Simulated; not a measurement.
**PtSeS (1T monolayer): band gap by G0W0 on LDA**

How far does one-shot GW move the LDA gap of PtSeS (1T monolayer)?

Method: LDA, then G0W0 on it, plane waves, PAW.

## (1) The starting structure

The cell holds 3 atoms: 1 Pt, 1 S and 1 Se. Cell: a = 3.593 Å, b = 3.593 Å, c = 28.200 Å, α = 90.0°, β = 90.0°, γ = 120.0°. Vacuum lies along c.

Structure file:

```cif
data_structure
_symmetry_space_group_name_H-M 'P 1'
_symmetry_Int_Tables_number 1
_cell_length_a 3.5928
_cell_length_b 3.5928
_cell_length_c 28.2000
_cell_angle_alpha 90.000
_cell_angle_beta 90.000
_cell_angle_gamma 120.000
_cell_volume 315.24
loop_
_atom_site_label
_atom_site_type_symbol
_atom_site_fract_x
_atom_site_fract_y
_atom_site_fract_z
_atom_site_occupancy
Pt1 Pt 0.00000 0.00000 0.50237 1
S2 S 0.33333 0.66667 0.54440 1
Se3 Se 0.66667 0.33333 0.45560 1
```

The structure was relaxed with LDA. The runs that relaxed it are not among those shown. Spin-orbit coupling is left out unless a step names it. The Coulomb interaction is cut off across the vacuum.

## (2) Bands along the symmetry lines

Levels along a band path, at the cheap level, show where the edges lie and whether the meshes to come will hold them.

This step: DFT, LDA, plane waves, PAW; PAW set soft_1.

Contents of input.yaml:

```yaml
crystal:
  lattice:
    - [3.5927882683, 0.0, 0.0]
    - [-1.7963941341, 3.1114459108, 0.0]
    - [0.0, 0.0, 28.2]
  atoms:
    - { symbol: Pt, position: [0.0, 0.0, 0.5023654273] }
    - { symbol: S, position: [0.3333333333, 0.6666666667, 0.5443988322] }
    - { symbol: Se, position: [0.6666666667, 0.3333333333, 0.4556011678] }
  periodic: [true, true, false]
kpoints:
  mp_grid: { grid: [6, 6, 1] }
  band_path:
    path:
      - [0, 0, 0]
      - [0.5, 0, 0]
      - [0.3333333333333, 0.3333333333333, 0]
      - [0, 0, 0]
    npoints: 10
hamiltonian:
  xc: lda
  pseudopotentials: { kind: paw, paw: { folder: soft_1 }, xc_functional: pbe }
scf:
  occupations: { method: fermi_dirac, width: 0.02 }
  n_extra_bands: 5
output:
  eigenvalues: true
  write_density: true
  write_potential: true
  elf: true
  volumetric_format: npy
```

The run is started by

```sh
dft run input.yaml --threads 4 --pin off --max-ram 17510MiB --backend cpu --events-out ev --progress --plain --runs-dir out
```

Numbers of over 12 decimals in the logs are rounded to 6 here.

The log of the run:

```text
scf.n_extra_bands = 5 over 20 filled bands (N_el = 40.0): the run solves 25 bands
Engine: dft, aarch64-unknown-linux-gnu
Pseudopotentials: kind: paw
Pseudopotential: Pt, paw, valence charge 18, recommended cutoff 420 eV (normal), soft_1/Pt.paw
Pseudopotential: S, paw, valence charge 6, recommended cutoff 420 eV (normal), soft_1/S.paw
Pseudopotential: Se, paw, valence charge 16, recommended cutoff 420 eV (normal), soft_1/Se.paw
Functional definition: SPW92
  exchange = slater_x
  correlation = pw_c
Crystal: 3 atoms, lattice volume = 315.241 Å³
Basis set: ecut = 420 eV, 6059 PW (Γ)
Bands: 25, of which v1, the nominal top of the filled ones, is band 20 counted from 1 (19 counted from 0)
Symmetry: 6 space group operations
Space group: P3m1 (ITA 156), of the structure as read, at distance tolerance 6.8e-5 Å
k-points: 7 of 36 (time reversal used)
Non-local potential: Pt, projectors of the file, l = 0: 3, l = 1: 2, l = 2: 2, l = 3: 1
Non-local potential: S, projectors of the file, l = 0: 2, l = 1: 2, l = 2: 1
Non-local potential: Se, projectors of the file, l = 0: 2, l = 1: 2, l = 2: 3, l = 3: 1
PAW form: soft (Blöchl's): semilocal exchange-correlation on the pseudo side does not see the compensation charge
PAW frozen core: Pt, regenerated for the run's functional, and the local potential with it (the file was generated under x = pbe(κ = 0.804, μ = 0.219515), c = pbe(β = 0.066725))
PAW frozen core: S, regenerated for the run's functional, and the local potential with it (the file was generated under x = pbe(κ = 0.804, μ = 0.219515), c = pbe(β = 0.066725))
PAW frozen core: Se, regenerated for the run's functional, and the local potential with it (the file was generated under x = pbe(κ = 0.804, μ = 0.219515), c = pbe(β = 0.066725))
PAW one-centre angular grid: Pt, 590 points (default); XC on 64 Gauss nodes
PAW one-centre angular grid: S, 110 points (default); XC on 64 Gauss nodes
PAW one-centre angular grid: Se, 590 points (default); XC on 64 Gauss nodes
Initial density: superposition of atomic densities (neutral atoms: chi_scale 0, normalization atom)
Initial wavefunctions: pseudopotential atomic-orbital guess
Functional: x = slater, c = lda
SCF iter   1: F=—  HF=-18501.231116 eV  |F-HF|=—  |Δ(HF+E_count)|=         —  Δρ=3.92e-2  dr2=5.66e0  ethr=3.10e-3  ⟨swp⟩=15.4  Hψ=1430  notcnv=0
preconditioner: auto → none  [insulator: Δε(μ)=1.932 eV  Ē_g=9.794 eV  σ=0.020 eV  W_gap=1.00  n_scr=16 (ndim 8)  ℏωp=9.8 eV  f_vac=0.777  D(μ)=0.00/eV (n_scr^D=0)  ε∞_Penn≈2.0]
SCF iter   2: F=—  HF=-18502.324111 eV  |F-HF|=—  |Δ(HF+E_count)|=    1.09e0  Δρ=4.05e-2  dr2=1.41e1  ethr=3.10e-3  ⟨swp⟩=5.3  Hψ=591  notcnv=0  defer=7  recentre
SCF iter   3: F=—  HF=-18500.435073 eV  |F-HF|=—  |Δ(HF+E_count)|=    1.89e0  Δρ=1.52e-2  dr2=3.44e0  ethr=3.10e-3  ⟨swp⟩=5.4  Hψ=532  notcnv=0  defer=6
SCF iter   4: F=—  HF=-18500.113259 eV  |F-HF|=—  |Δ(HF+E_count)|=   3.22e-1  Δρ=1.08e-2  dr2=1.32e-1  ethr=3.10e-3  ⟨swp⟩=4.0  Hψ=360  notcnv=0  defer=7
SCF iter   5: F=—  HF=-18500.086564 eV  |F-HF|=—  |Δ(HF+E_count)|=   2.67e-2  Δρ=2.87e-3  dr2=1.44e-1  ethr=3.30e-4  ⟨swp⟩=4.7  Hψ=348  notcnv=0  defer=7
SCF iter   6: F=—  HF=-18500.072850 eV  |F-HF|=—  |Δ(HF+E_count)|=   1.37e-2  Δρ=8.07e-4  dr2=1.84e-3  ethr=3.30e-4  ⟨swp⟩=3.7  Hψ=232  notcnv=0  defer=7
SCF iter   7: F=—  HF=-18500.074290 eV  |F-HF|=—  |Δ(HF+E_count)|=   1.44e-3  Δρ=5.02e-4  dr2=8.04e-4  ethr=4.61e-6  ⟨swp⟩=3.4  Hψ=459  notcnv=0  defer=7
SCF iter   8: F=—  HF=-18500.074074 eV  |F-HF|=—  |Δ(HF+E_count)|=   2.16e-4  Δρ=3.01e-4  dr2=2.85e-4  ethr=2.01e-6  ⟨swp⟩=2.9  Hψ=252  notcnv=0  defer=7
SCF iter   9: F=—  HF=-18500.074011 eV  |F-HF|=—  |Δ(HF+E_count)|=   6.33e-5  Δρ=1.16e-4  dr2=8.88e-5  ethr=7.13e-7  ⟨swp⟩=3.0  Hψ=367  notcnv=0  defer=7
SCF iter  10: F=—  HF=-18500.074106 eV  |F-HF|=—  |Δ(HF+E_count)|=   9.48e-5  Δρ=4.26e-5  dr2=1.40e-5  ethr=2.22e-7  ⟨swp⟩=3.3  Hψ=316  notcnv=0  defer=7
SCF iter  11: F=—  HF=-18500.074102 eV  |F-HF|=—  |Δ(HF+E_count)|=   3.42e-6  Δρ=6.21e-6  dr2=2.07e-7  ethr=3.50e-8  ⟨swp⟩=3.4  Hψ=366  notcnv=0  defer=7
SCF iter  12: F=-18500.074102 eV  HF=-18500.074102 eV  |F-HF|=2.50e-8  |Δ(HF+E_count)|=   8.17e-8  Δρ=2.18e-6  dr2=2.92e-8  ethr=2.50e-10  ⟨swp⟩=18.4  Hψ=819  notcnv=0
SCF 1 converged in 12 iterations: F = -18500.074102 eV  dr2 = 2.92e-8
  greatest PAW one-centre occupation: 1.000 electrons in one spin orbital (limit 2), on the Se atom at site 2 (counted from 0), in its partial waves of l = 2
NSCF: frozen V_eff on 31 k-points
WARN: The output density's exchange-correlation potential varies sharply where the density is thin. Do not read a vacuum level from v_tot or v_xc, or from such a field of the output density. On a cell that repeats whose density bears no net charge and no dipole along the vacuum's axis use v_es (v_loc + v_h of the components); under efield.dipole_correction with no amplitude use v_es + v_field, which holds any externa [...]
SCF converged after 12 iterations
Free energy (F): -18500.074102 eV
Harris-Foulkes:  -18500.074102 eV  (|F-HF|=2.50e-8)
Internal energy: -18500.074102 eV  (E = F + TS)
E sigma→0 (E₀):  -18500.074102 eV
Fermi energy:    -5.320418 eV
--- Per-component energies (eV) ---
  E_band       = -1345.783194
  E_kinetic    = 814.205404
  E_local      = -81017.792451  (includes V_loc(G=0)·N_el)
  E_nonlocal   = -103.853679
  E_hartree    = 39967.736295
  E_xc         = -403.950419
  E_vxc        = -444.595357  (∫ρ·V_xc dr)
  E_paw        = -11829.750118  (= ΣΔE_a)
  E_vpaw       = -529.235062  (= ΣTr[D̂ρ^β])
  E_aug_tail   = 0.000731  (compensation charges beyond the density's cutoff)
  E_ewald      = 34070.495671
  E_core_change = 2.834466  (= ΣΔE_core)
  E_smearing   = -0.000000  (= −TS)
  E_closure    = -0.000000  (closes the sum)
  Σ components = -18500.074102   (vs F -18500.074102, Δ=0.00e0)
--- Band table (eV; the first three rows and the last of 7) ---
  k-point 0: bands = [... 16 lower, -7.4074, -6.8215, -6.3280, -6.3280, -2.9518, -2.9518, -1.3523 (-1.3525°), -0.6138, ... 1 higher]
  k-point 1: bands = [... 16 lower, -8.1327, -6.6395, -6.3379, -6.1889, -4.3547, -3.3265, -0.6303 (-0.6315°), 0.1249, ... 1 higher]
  k-point 2: bands = [... 16 lower, -8.5444, -7.5708, -7.1048, -6.7134, -4.2285, -3.3767, -0.9377, 0.6427, ... 1 higher]
  k-point 6: bands = [... 16 lower, -9.0207, -8.4810, -7.2371, -6.9501, -4.4939, -3.9769, 0.2955, 2.2315, ... 1 higher]
  ° read free of the cell's end (the report's vacuum.weakly_bound_levels)
```

The job ended after 4.8 s (4 threads of Arm Neoverse V2, shared host; peak memory 0.56 GiB).

This step gave:

- filled bands: 20
- gap: 1.503 eV
- valence top at: k = (0.133, 0.133, 0.000)
- conduction bottom at: k = (0.250, 0.000, 0.000)
- least direct gap: 1.631 eV
- cell height: 28.20 Å
- thickness between outer atoms: 2.504 Å
- ionisation potential (top face): 6.514 eV
- electron affinity (top face): 5.011 eV

The gap is indirect, with the least direct gap 0.13 eV higher.

The electronic bands at the labelled points (eV, zero at the top of the highest nominally filled band):

```
  point  band 17  band 18  band 19  band 20  band 21  band 22  band 23  band 24
      Γ    -1.25    -0.66    -0.17    -0.17     3.21     3.21     4.81     5.55
halfway    -2.29    -0.65    -0.44    -0.20     1.50     2.73     5.75     6.22
      M    -2.43    -2.04    -2.01    -1.44     2.65     2.93     4.98     6.26
halfway    -2.63    -2.34    -1.35    -0.88     2.03     2.50     5.78     7.44
      K    -2.86    -2.32    -1.08    -0.79     1.67     2.18     6.46     8.39
halfway    -2.34    -0.95    -0.71    -0.02     1.83     2.01     6.36     6.73
      Γ    -1.25    -0.66    -0.17    -0.17     3.21     3.21     4.81     5.55
```

ELF in the ca plane at fractional y = 0.000, with atoms of Pt within 0.2 Å of it. It is the smooth field of the valence electrons, not physical close to the nuclei.

Ten even steps from '0' (0.00) to '9' (0.69), each cell a mean:
```
00000000000000000001347888742100000000000000
00000000000000000123444676443210000000000000
00000000000000012467765444566542100000000000
00000000000000025799986324799975210000000000
00000000000000125899986324799986310000000000
00000000000000013688885334688763100000000000
00000000000000001234554554454321000000000000
00000000000000000012345787532100000000000000
00000000000000000001358888852100000000000000
```
Columns run along c (16.0 Å, from fractional 0.20 to 0.76 of the cell), rows up along a (3.6 Å). Atoms in or near the plane, at fractional coordinates: Pt at (0.50, 0.00).

Electrostatic potential energy in the ca plane at fractional y = 0.000, with atoms of Pt within 0.2 Å of it. With pseudopotentials it is smooth inside the atoms' cores, unlike the true potential.

Ten even steps from '0' (-49 eV) to '9' (0 eV), each cell a mean:
```
99999999999999999850000489999999999999999999
99999999999999999874103799999999999999999999
99999999999999998888778889999999999999999999
99999999999999988788998888999999999999999999
99999999999999988788998888999999999999999999
99999999999999998888888889999999999999999999
99999999999999999886446899999999999999999999
99999999999999999861000689999999999999999999
99999999999999999840000489999999999999999999
```
Columns run along c (16.0 Å, from fractional 0.24 to 0.81 of the cell; values clipped at the 3rd and 97th percentile), rows up along a (3.6 Å). Atoms in or near the plane, at fractional coordinates: Pt at (0.50, 0.00).

## (3) The quasiparticle correction

G0W0 replaces the xc potential by the self-energy, built once from these orbitals. Only a window of levels is corrected, while the sums run over the empty bands that the input names. This step takes PAW set soft_1 files.

This step: G0W0 on LDA, plane waves, PAW; PAW set soft_1.

input.yaml, the sections that differ from step 2:

```yaml
kpoints:
  mp_grid: { grid: [6, 6, 1] }
scf:
  occupations: { method: fixed }
  convergence: { dr2_threshold: 1.0e-10 }
gw:
  n_empty_bands: 375
  ecut_chi: 65.0
  qp_bands: [v2, c2]
  qp_kpoints: band_edges
  screening: { model: contour_deformation }
# crystal, hamiltonian: as in step 2
# output: removed
```

The log of the run:

```text
[...]
Crystal: 3 atoms, lattice volume = 315.241 Å³
Basis set: ecut = 420 eV, 6059 PW (Γ)
Bands: 24, of which v1, the nominal top of the filled ones, is band 20 counted from 1 (19 counted from 0)
Symmetry: 6 space group operations
[...]
k-points: 7 of 36 (time reversal used)
[...]
SCF iter   1: F=—  HF=-18501.231191 eV  |F-HF|=—  |Δ(HF+E_count)|=         —  Δρ=3.90e-2  dr2=5.57e0  ethr=3.10e-3  ⟨swp⟩=6.9  Hψ=891  notcnv=0  defer=13
[...]
SCF iter  16: F=-18500.074102 eV  HF=-18500.074102 eV  |F-HF|=1.82e-11  |Δ(HF+E_count)|=  6.55e-11  Δρ=6.06e-8  dr2=1.36e-11  ethr=1.00e-12  ⟨swp⟩=16.1  Hψ=984  notcnv=0
SCF 1 converged in 16 iterations: F = -18500.074102 eV  dr2 = 1.36e-11
[...]
NSCF: frozen V_eff on 7 k-points
G₀W₀ screening: q 1/7
[... further progress lines ...]
SCF converged after 16 iterations
Free energy (F): -18500.074102 eV
[...]
Internal energy: -18500.074102 eV  (E = F + TS)
E sigma→0 (E₀):  -18500.074102 eV
Fermi energy:    -6.178058 eV
[...]
--- Band table (eV; the first three rows and the last of 7) ---
  k-point 0: bands = [... 16 lower, -7.4075, -6.8215, -6.3281, -6.3281, -2.9519, -2.9519, -1.3523, -0.6138]
  k-point 1: bands = [... 16 lower, -8.1328, -6.6395, -6.3379, -6.1890, -4.3548, -3.3265, -0.6303, 0.1249]
  k-point 2: bands = [... 16 lower, -8.5445, -7.5708, -7.1049, -6.7135, -4.2285, -3.3768, -0.9377, 0.6427]
  k-point 6: bands = [... 16 lower, -9.0208, -8.4811, -7.2372, -6.9502, -4.4939, -3.9770, 0.2954, 2.2315]
--- G₀W₀: contour deformation, 7 samples at zero and on the imaginary axis and 1 off it, 36 q-points, 375 empty bands' worth ---
  eigenvalues of the whole cell's RPA ε∞ on this k-mesh (on a slab, of 1 + 4πα/V) = 1.1582, 4.0023, 4.0023; static W/v taken at q = 0 is 0.469661
  gw.qp_kpoints: band_edges: 6 of 7 stored k-points solved, in 1 pass; an edge of the gap read off the rows below is read off those points alone
    valence top: of the k-points left out ik 3 came nearest to being solved in a further pass, in band 20 (counted from 1, as in the quasiparticle table): it holds the edge there only if its correction is more favourable than any solved in that band by at least 1.365 eV; those differ by 0.081 eV
    conduction bottom: of the k-points left out ik 3 came nearest to being solved in a further pass, in band 21 (counted from 1, as in the quasiparticle table): it holds the edge there only if its correction is more favourable than any solved in that band by at least 0.978 eV; those differ by 0.027 eV
    ik  band        ε_KS         Σx   Σc(E_QP)       V_xc       Z   E_QP_lin       E_QP  E_QP is
     0    19     -6.3281   -18.2004     1.4273   -16.7032  0.7149    -6.3981    -6.3979  root
     0    20     -6.3281   -18.2004     1.4273   -16.7032  0.7149    -6.3981    -6.3979  root
     0    21     -2.9519   -16.9745    -3.2471   -21.0688  0.6780    -2.0635    -2.1048  root
     0    22     -2.9519   -16.9745    -3.2471   -21.0688  0.6780    -2.0635    -2.1048  root
     1    19     -6.3379   -20.1000     1.8277   -18.1977  0.7161    -6.4127    -6.4125  root
     1    20     -6.1890   -21.0854     2.2615   -18.6974  0.7062    -6.3162    -6.3156  root
     1    21     -4.3548   -16.1112    -2.6857   -19.6282  0.7260    -3.4940    -3.5234  root
     1    22     -3.3265   -16.3338    -3.2337   -20.4258  0.6960    -2.4216    -2.4682  root
     2    19     -7.1049   -22.1576     2.5453   -19.5083  0.7057    -7.2093    -7.2089  root
     2    20     -6.7135   -21.1287     2.4834   -18.4944  0.6976    -6.8654    -6.8644  root
     2    21     -4.2285   -16.4062    -2.7997   -20.0376  0.7192    -3.3654    -3.3968  root
     2    22     -3.3768   -16.3046    -3.3135   -20.4752  0.6944    -2.4700    -2.5197  root
     4    19     -6.8746   -24.0036     2.9915   -20.8892  0.7020    -6.9981    -6.9975  root
     4    20     -6.1781   -20.2975     2.0838   -18.0819  0.7090    -6.3105    -6.3099  root
     4    21     -4.3277   -15.2617    -2.8885   -18.9762  0.7224    -3.4717    -3.5017  root
     4    22     -4.1554   -16.1380    -3.0038   -20.0021  0.7184    -3.2599    -3.2951  root
     5    19     -7.6402   -22.2477     3.0451   -19.0471  0.6756    -7.7976    -7.7956  root
     5    20     -6.7398   -22.8890     2.7529   -20.0078  0.7017    -6.8687    -6.8680  root
     5    21     -4.2648   -15.7379    -2.8977   -19.4554  0.7185    -3.4144    -3.4450  root
     5    22     -3.6545   -16.7405    -3.3541   -20.9722  0.7019    -2.7261    -2.7769  root
     6    19     -7.2372   -25.3429     3.3671   -21.8482  0.6985    -7.3656    -7.3649  root
     6    20     -6.9502   -25.3900     3.4252   -21.8340  0.6927    -7.0818    -7.0810  root
     6    21     -4.4939   -15.8100    -2.9688   -19.6067  0.7182    -3.6359    -3.6661  root
     6    22     -3.9770   -15.9483    -3.1928   -20.0107  0.7132    -3.0689    -3.1075  root
```

Wall time 2.9 min (4 threads); peak memory 3.5 GiB; 11 min of CPU time.

This step gave:

```yaml
bands_summed: 395
plane_waves_in_the_screening_matrix: 391
q_points_in_the_mesh: 36
g0w0_gap_on_the_mesh: 2.644 eV
k_of_the_valence_top: 0.1667, 0.1667, 0
k_of_the_conduction_bottom: 0.3333, 0.3333, 0
starting_gap_on_the_mesh: 1.684 eV
z_at_the_valence_top: 0.7090
z_at_the_conduction_bottom: 0.7182
least_direct_g0w0_gap_on_the_computed_points: 2.792 eV
```

The gap on the mesh goes from 1.68 eV to 2.64 eV, a correction of +0.96 eV. Between the two edge states, bare exchange in place of the xc potential would open the gap by 6.01 eV, and correlation takes back 5.05 eV. The start differs from the 1.50 eV found before because this mesh misses an edge.

(Continued in part 2 of 2.)

[Paths, hosts, dates, memory and timing lines, banners, echoed tables and standing remarks are left out of the program output.]

[Logs are printed without paths, hosts, clocks, repeated set-up lines and the standing remarks that a program may print on its own settings, such as how far it seeks lower states.]

[Runs of the session that timed out or met a known fault of the program may be left out.]

[Cells called generated may have been cut or substituted from an entry of the Crystallography Open Database or the Materials Project.]

[Hosts, paths, dates, database ids (printed as entryN), source tags and the programs' standing remarks are cut or masked in the printed files.]
